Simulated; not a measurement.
# Carriers in Al3Ga5As8 (alloy, x = 0.625, one random ordering in a cell of 16 atoms, cell built by hand)

How do electrons and holes move in Al3Ga5As8 (alloy, x = 0.625, one random ordering in a cell of 16 atoms, cell built by hand)? Find the band edges, their curvature and the transport coefficients against doping.

Program: an electronic-structure code. Level of theory: DFT r2SCAN, scalar-relativistic, plane waves, PAW; PAW set soft_1. Results are calculated unless marked as measured.

Most raw output is cut from this account.

The structure was built from a prototype and need not be the compound's stable phase.

### 1. The structure

The structure is tetragonal, space group I-4m2 (No. 119). The conventional cell has a = 7.999 Å, b = 7.999 Å, c = 11.312 Å, α = 90.00°, β = 90.00°, γ = 90.00°. Al has 4 As at 2.45 Å nearest. Nearest to Ga lie 4 As at 2.45 Å. Nearest to Al lie 4 As at 2.45 Å. Ga has 4 As at 2.45 Å nearest. Nearest to As lie 2 Al at 2.45 Å and 2 Ga at 2.45 Å. Nearest to As lie 3 Ga at 2.45 Å and 1 Al at 2.45 Å. Farther neighbours are not listed.

### 2. A first look on a coarse mesh

A coarse mesh with broad smearing shows cheaply whether there is a gap and how far the cell is from rest. The later settings follow from it.

Input file input.yaml:

```yaml
crystal:
  lattice:
    - [-3.999396, 3.999396, 5.656]
    - [3.999396, -3.999396, 5.656]
    - [3.999396, 3.999396, -5.656]
  atoms:
    - { symbol: Al, position: [0.0, 0.0, 0.0] }
    - { symbol: Ga, position: [0.5, 0.0, 0.0] }
    - { symbol: Ga, position: [0.0, 0.0, 0.5] }
    - { symbol: Al, position: [0.5, 0.0, 0.5] }
    - { symbol: Al, position: [0.0, 0.5, 0.5] }
    - { symbol: Ga, position: [0.5, 0.5, 0.5] }
    - { symbol: Ga, position: [0.0, 0.5, 0.0] }
    - { symbol: Ga, position: [0.5, 0.5, 0.0] }
    - { symbol: As, position: [0.125, 0.875, 0.75] }
    - { symbol: As, position: [0.625, 0.875, 0.75] }
    - { symbol: As, position: [0.125, 0.875, 0.25] }
    - { symbol: As, position: [0.625, 0.875, 0.25] }
    - { symbol: As, position: [0.125, 0.375, 0.25] }
    - { symbol: As, position: [0.625, 0.375, 0.25] }
    - { symbol: As, position: [0.125, 0.375, 0.75] }
    - { symbol: As, position: [0.625, 0.375, 0.75] }
kpoints:
  mp_grid: { grid: [4, 4, 4] }
hamiltonian:
  xc: r2scan
  pseudopotentials: { kind: paw, paw: { folder: soft_1 } }
scf:
  occupations: { method: gaussian, width: 0.1 }
output:
  forces: true
  stress: true
  eigenvalues: true
```

The run is started by

```sh
$ dft run input.yaml --threads 4 --pin off --max-ram 10240MiB --backend cpu --events-out ev --progress --plain --runs-dir out
```

The job ended after 57 s (4 threads of Intel Xeon at 2.50GHz (Skylake/Cascade Lake), shared host; peak memory 2.1 GiB).

This step gave:

| Item | Value |
| --- | --- |
| free energy | -59497.5540 eV |
| pressure | 0.5755 GPa |
| energy per atom | -3718.5971 eV |
| volume per atom | 22.62 Å³/atom |
| VBM k | 0, 0, 0 |
| CBM k | 0, 0, 0 |
| gap on the ground-state mesh | 1.417 eV |
| direct gap on the ground-state mesh | 1.417 eV |

The cell starts near rest (0.6 GPa), and the mesh shows a gap of 1.42 eV.

### 3. Relaxation

Band edges move by tens of meV for each per cent of volume, so cell and ions are relaxed before anything is read from the bands.

Edit input.yaml of step 2 so:

```diff
@@ -28,3 +28,3 @@
 scf:
-  occupations: { method: gaussian, width: 0.1 }
+  occupations: { method: gaussian, width: 0.02 }
 output:
@@ -33 +33,6 @@
   eigenvalues: true
+relax:
+  adjacent_minimum: "off"
+  f_tol: 0.005
+  max_steps: 80
+  cell: { stress_tol: 0.05 }
```

Wall time 3.3 min (4 threads); peak memory 2.2 GiB; 12 min of CPU time.

The steps of the relaxation:

| step | energy less that of the first step (eV) | largest force component (eV/Å) | pressure (GPa) | volume (Å³) |
| --- | --- | --- | --- | --- |
| 1 | 0.0000 | 0.0482 | 0.58 | 361.87 |
| 2 | -0.0052 | 0.0086 | 0.02 | 364.57 |
| 3 | -0.0052 | 0.0028 | -0.01 | 364.69 |
| 4* | -0.0057 | 0.0028 | 0.00 | 364.69 |

Relaxation steps marked * repeat the geometry before them on a plane-wave basis chosen anew for their cell, so energy and pressure can jump there.

The run keeps the 8 symmetry operations that it works with, so distortions that break them were not tested.

| conventional cell, symmetrised | before | after | change |
| --- | --- | --- | --- |
| a (Å) | 7.999 | 8.021 | +0.3 % |
| b (Å) | 7.999 | 8.021 | +0.3 % |
| c (Å) | 11.312 | 11.338 | +0.2 % |
| volume (Å³/atom) | 22.62 | 22.79 | +0.8 % |

This step gave:

| Quantity | Value |
| --- | --- |
| free energy | -59497.5598 eV |
| pressure | -0.004851 GPa |
| energy per atom | -3718.5975 eV |
| volume per atom | 22.79 Å³/atom |
| gap on the ground-state mesh | 1.374 eV |
| direct gap on the ground-state mesh | 1.374 eV |

The relaxation ends with a largest force component of 0.0028 eV/Å and a pressure of 0.00 GPa.

### 4. Tight relaxation

The runs that follow take small differences, which need a base closer to rest than an ordinary relaxation gives.

Input file input.yaml:

```yaml
crystal:
  lattice:
    - [-4.0104000686, 4.0104000686, 5.6687686461]
    - [4.0104000686, -4.0104000686, 5.6687686461]
    - [4.0104000686, 4.0104000686, -5.6687686461]
  atoms:
    - { symbol: Al, position: [0.0, 0.0, 0.0] }
    - { symbol: Ga, position: [0.4998752479, -0.0001247521, -0.0002495043] }
    - { symbol: Ga, position: [0.0001247521, -0.0001247521, 0.5] }
    - { symbol: Al, position: [0.4995716436, -0.0004283564, 0.5] }
    - { symbol: Al, position: [0.0004283564, 0.5004283564, 0.5] }
    - { symbol: Ga, position: [0.4998752479, 0.5001247521, 0.5] }
    - { symbol: Ga, position: [0.0001247521, 0.5001247521, 0.0002495043] }
    - { symbol: Ga, position: [0.5, 0.5, 0.0] }
    - { symbol: As, position: [0.1247505764, 0.874817342, 0.7500667656] }
    - { symbol: As, position: [0.6253161892, 0.8752494236, 0.7500667656] }
    - { symbol: As, position: [0.125182658, 0.8752494236, 0.2499332344] }
    - { symbol: As, position: [0.6248102907, 0.8751164235, 0.2503061328] }
    - { symbol: As, position: [0.1247505764, 0.3746838108, 0.2499332344] }
    - { symbol: As, position: [0.6254958422, 0.3751897093, 0.2503061328] }
    - { symbol: As, position: [0.1248835765, 0.3751897093, 0.7496938672] }
    - { symbol: As, position: [0.6248102907, 0.3745041578, 0.7496938672] }
kpoints:
  mp_grid: { grid: [4, 4, 4] }
hamiltonian:
  xc: r2scan
  pseudopotentials: { kind: paw, paw: { folder: soft_1 } }
scf:
  occupations: { method: fixed }
output:
  forces: true
  stress: true
  eigenvalues: true
relax:
  adjacent_minimum: "off"
  f_tol: 0.001
  max_steps: 60
  cell: { stress_tol: 0.01 }
```

The job ended after 2.6 min (4 threads; peak memory 2.2 GiB; 9.5 min of CPU time).

Little changed from the start: no atom moved by 0.005 Å and no cell edge by 0.1 %.

Numbers from this step:

```yaml
pressure: 4.26e-5 GPa
gap_on_the_ground_state_mesh: 1.375 eV
direct_gap_on_the_ground_state_mesh: 1.375 eV
```

### 5. Band mesh and path

Transport needs the bands over the whole zone. They are solved at fixed density on 8×8×8 points, with empty bands.

Input file input.yaml:

```yaml
crystal:
  lattice:
    - [-4.0103728439, 4.0103728439, 5.6684797649]
    - [4.0103728439, -4.0103728439, 5.6684797649]
    - [4.0103728439, 4.0103728439, -5.6684797649]
  atoms:
    - { symbol: Al, position: [0.0, 0.0, 0.0] }
    - { symbol: Ga, position: [0.4998632737, -0.0001367263, -0.0002734526] }
    - { symbol: Ga, position: [0.0001367263, -0.0001367263, 0.5] }
    - { symbol: Al, position: [0.4995362978, -0.0004637022, 0.5] }
    - { symbol: Al, position: [0.0004637022, 0.5004637022, 0.5] }
    - { symbol: Ga, position: [0.4998632737, 0.5001367263, 0.5] }
    - { symbol: Ga, position: [0.0001367263, 0.5001367263, 0.0002734526] }
    - { symbol: Ga, position: [0.5, 0.5, 0.0] }
    - { symbol: As, position: [0.1247355794, 0.8748326675, 0.7500970881] }
    - { symbol: As, position: [0.6253615087, 0.8752644206, 0.7500970881] }
    - { symbol: As, position: [0.1251673325, 0.8752644206, 0.2499029119] }
    - { symbol: As, position: [0.6248137801, 0.8751516074, 0.2503378273] }
    - { symbol: As, position: [0.1247355794, 0.3746384913, 0.2499029119] }
    - { symbol: As, position: [0.6255240473, 0.3751862199, 0.2503378273] }
    - { symbol: As, position: [0.1248483926, 0.3751862199, 0.7496621727] }
    - { symbol: As, position: [0.6248137801, 0.3744759527, 0.7496621727] }
kpoints:
  mp_grid: { grid: [4, 4, 4] }
  band_path:
    path:
      - [[0.0, 0.0, 0.0], [0.0, 0.0, 0.5], [0.25, 0.25, 0.25], [0.0, 0.5, 0.0], [0.0, 0.0, 0.0], [0.5, 0.5, -0.5], [0.37513428, 0.62486572, -0.37513428]]
      - [[-0.37513428, 0.37513428, 0.37513428], [0.0, 0.0, 0.0]]
      - [[0.0, 0.0, 0.5], [-0.25026857, 0.25026857, 0.5]]
      - [[0.5, 0.5, -0.25026857], [0.5, 0.5, -0.5]]
    npoints: 8
hamiltonian:
  xc: r2scan
  pseudopotentials: { kind: paw, paw: { folder: soft_1 } }
scf:
  occupations: { method: gaussian, width: 0.01 }
  n_extra_bands: 22
output:
  eigenvalues: true
  boltztrap: { nscf_kmesh: [8, 8, 8] }
checkpoint:
  read: start.run
  write: ck
  compress: false
  write_wavefunctions: false
  write_every: 100000
```

Run time: 4.9 min. Hardware: 4 threads; peak memory 3.4 GiB; 19 min of CPU time.

The electronic bands at the labelled points (eV, zero at the Fermi level of the run; v1 is the highest filled band, c1 the lowest empty one):

| point | v4 | v3 | v2 | v1 | c1 | c2 | c3 | c4 |
| --- | --- | --- | --- | --- | --- | --- | --- | --- |
| Γ | -1.68 | -0.70 | -0.69 | -0.69 | 0.69 | 0.76 | 0.76 | 1.06 |
| halfway | -1.76 | -1.73 | -1.29 | -1.28 | 1.18 | 1.81 | 1.85 | 1.97 |
| X | -1.84 | -1.83 | -1.79 | -1.75 | 1.78 | 1.88 | 2.44 | 2.51 |
| halfway | -2.16 | -2.11 | -1.72 | -1.68 | 2.08 | 2.19 | 2.56 | 2.63 |
| P | -1.90 | -1.90 | -1.88 | -1.81 | 2.64 | 2.70 | 2.77 | 2.88 |
| halfway | -2.15 | -2.11 | -1.39 | -1.34 | 2.05 | 2.14 | 2.21 | 2.31 |
| N | -1.34 | -1.33 | -1.26 | -1.26 | 1.44 | 1.54 | 1.75 | 1.87 |
| halfway | -1.62 | -1.61 | -0.90 | -0.89 | 1.12 | 1.29 | 1.35 | 1.47 |
| Γ | -1.68 | -0.70 | -0.69 | -0.69 | 0.69 | 0.76 | 0.76 | 1.06 |
| halfway | -1.76 | -1.72 | -1.28 | -1.28 | 1.17 | 1.88 | 1.88 | 1.95 |
| M | -1.83 | -1.83 | -1.81 | -1.76 | 1.68 | 1.97 | 2.57 | 2.57 |
| halfway | -2.08 | -1.98 | -1.95 | -1.54 | 1.82 | 2.12 | 2.43 | 2.75 |
| S | -2.31 | -2.28 | -2.12 | -1.29 | 2.08 | 2.18 | 2.41 | 2.78 |
| jump to S0 | -2.31 | -2.28 | -2.12 | -1.29 | 2.08 | 2.18 | 2.41 | 2.78 |
| halfway | -1.98 | -1.86 | -1.45 | -0.81 | 1.48 | 1.57 | 1.72 | 1.80 |
| Γ | -1.68 | -0.70 | -0.69 | -0.69 | 0.69 | 0.76 | 0.76 | 1.06 |
| jump to X | -1.84 | -1.83 | -1.79 | -1.75 | 1.78 | 1.88 | 2.44 | 2.51 |
| halfway | -2.16 | -2.11 | -1.74 | -1.66 | 2.09 | 2.20 | 2.56 | 2.73 |
| R | -1.95 | -1.89 | -1.84 | -1.82 | 2.62 | 2.75 | 2.88 | 2.99 |
| jump to G | -1.95 | -1.89 | -1.84 | -1.82 | 2.62 | 2.75 | 2.88 | 2.99 |
| halfway | -2.19 | -2.07 | -1.72 | -1.69 | 1.98 | 2.29 | 2.67 | 2.69 |
| M | -1.83 | -1.83 | -1.81 | -1.76 | 1.68 | 1.97 | 2.57 | 2.57 |

On this path the gap is direct, 1.37 eV, with the valence top at Γ and the conduction bottom at Γ.

### 6. Effective masses

The curvature is taken from levels at small steps around each extremum, in 13 directions and at two step lengths.

Edit input.yaml of step 5 so:

```diff
@@ -24,9 +24,2 @@
   mp_grid: { grid: [4, 4, 4] }
-  band_path:
-    path:
-      - [[0.0, 0.0, 0.0], [0.0, 0.0, 0.5], [0.25, 0.25, 0.25], [0.0, 0.5, 0.0], [0.0, 0.0, 0.0], [0.5, 0.5, -0.5], [0.37513428, 0.62486572, -0.37513428]]
-      - [[-0.37513428, 0.37513428, 0.37513428], [0.0, 0.0, 0.0]]
-      - [[0.0, 0.0, 0.5], [-0.25026857, 0.25026857, 0.5]]
-      - [[0.5, 0.5, -0.25026857], [0.5, 0.5, -0.5]]
-    npoints: 8
 hamiltonian:
@@ -39,3 +32,13 @@
   eigenvalues: true
-  boltztrap: { nscf_kmesh: [8, 8, 8] }
+  eigenstates:
+    kpoints:
+      - [0.0, 0.0, 0.0]
+      - [-0.005106165, 0.005106165, 0.005106165]
+      - [0.005106165, -0.005106165, 0.005106165]
+      - [0.007217333, 0.007217333, -0.007217333]
+      - [0.0, 0.0, 0.007221208]
+      - [-0.007221208, 0.007221208, 0.0]
+      - [0.001492821, 0.008714029, -0.001492821]
+      - [-0.008714029, -0.001492821, 0.008714029]
+      [... 98 more points cut here ...]
 checkpoint:
```

Run time: 5.4 min. Hardware: 4 threads; peak memory 4 GiB.

This step gave:

| Item | Value |
| --- | --- |
| gap | 1.375 eV |
| least direct gap at the extrema | 1.375 eV |

Principal masses from central differences at 0.008 and 0.03 1/Å; none where several bands meet, where no mass tensor could be fitted or where the gap at the point is too small for a parabola. Band extrema:

| band | point | k1 | k2 | k3 | valleys in the zone | degeneracy | E - E_VBM (eV) | direct gap there (eV) | m1 (m_e) | m2 (m_e) | m3 (m_e) | DOS mass of one valley (m_e) | conductivity mass (m_e) | non-parabolicity (1/eV) |
| --- | --- | --- | --- | --- | --- | --- | --- | --- | --- | --- | --- | --- | --- | --- |
| conduction | Γ | 0 | 0 | 0 | 1 | 1 | 1.375 | 1.375 | 0.0867 | 0.0867 | 0.0959 | 0.0897 | 0.0896 | 1.2 |
| valence | Γ | 0 | 0 | 0 | 1 | 2 | 0 | 1.375 | - | - | - | - | - | - |

Cartesian directions of the cell. Directional masses, by row:

| band | point | branch from the edge | offset from the edge (eV) | m along 100 (m_e) | m along 010 (m_e) | m along 001 (m_e) | m along 110 (m_e) | m along 101 (m_e) | m along 011 (m_e) | m along 111 (m_e) |
| --- | --- | --- | --- | --- | --- | --- | --- | --- | --- | --- |
| conduction | Γ | 1 | 0 | 0.0866 | 0.0866 | 0.0958 | 0.0866 | 0.0911 | 0.0911 | 0.0896 |
| conduction | Γ | 2 | 0.0675 | 0.306 | 0.306 | 0.155 | 0.163 | 0.206 | 0.206 | 0.16 |
| conduction | Γ | 3 | 0.0675 | 0.11 | 0.11 | 0.155 | 0.161 | 0.129 | 0.129 | 0.159 |
| valence | Γ | 1 | 0 | 3.15 | 3.15 | 0.394 | 0.391 | 0.702 | 0.702 | 0.391 |
| valence | Γ | 2 | 0 | 0.0681 | 0.0681 | 0.394 | 0.0803 | 0.126 | 0.126 | 0.118 |
| valence | Γ | 3 | 0.0175 | 0.404 | 0.404 | 0.0833 | 0.403 | 0.126 | 0.126 | 0.159 |

The band alignment (eV, zero at the valence-band maximum):

|  | energy (eV) |
| --- | --- |
| conduction Γ | 1.38 |
| conduction Γ | 1.44 |
| conduction Γ | 1.44 |
| valence Γ | 0.00 |
| valence Γ | 0.00 |
| valence Γ | -0.02 |

The refined gap is 1.375 eV, within a few meV of the value on the ground-state mesh.

[end of part 1 of 2]

[Launcher and loader lines and one remark on files are left out of these logs.]

[Logs are printed without paths, hosts, clocks, repeated set-up lines and the standing remarks that a program may print on its own settings, such as how far it seeks lower states.]

[Hosts, paths, dates, database ids (printed as entryN), source tags and the programs' standing remarks are cut or masked in the printed files.]
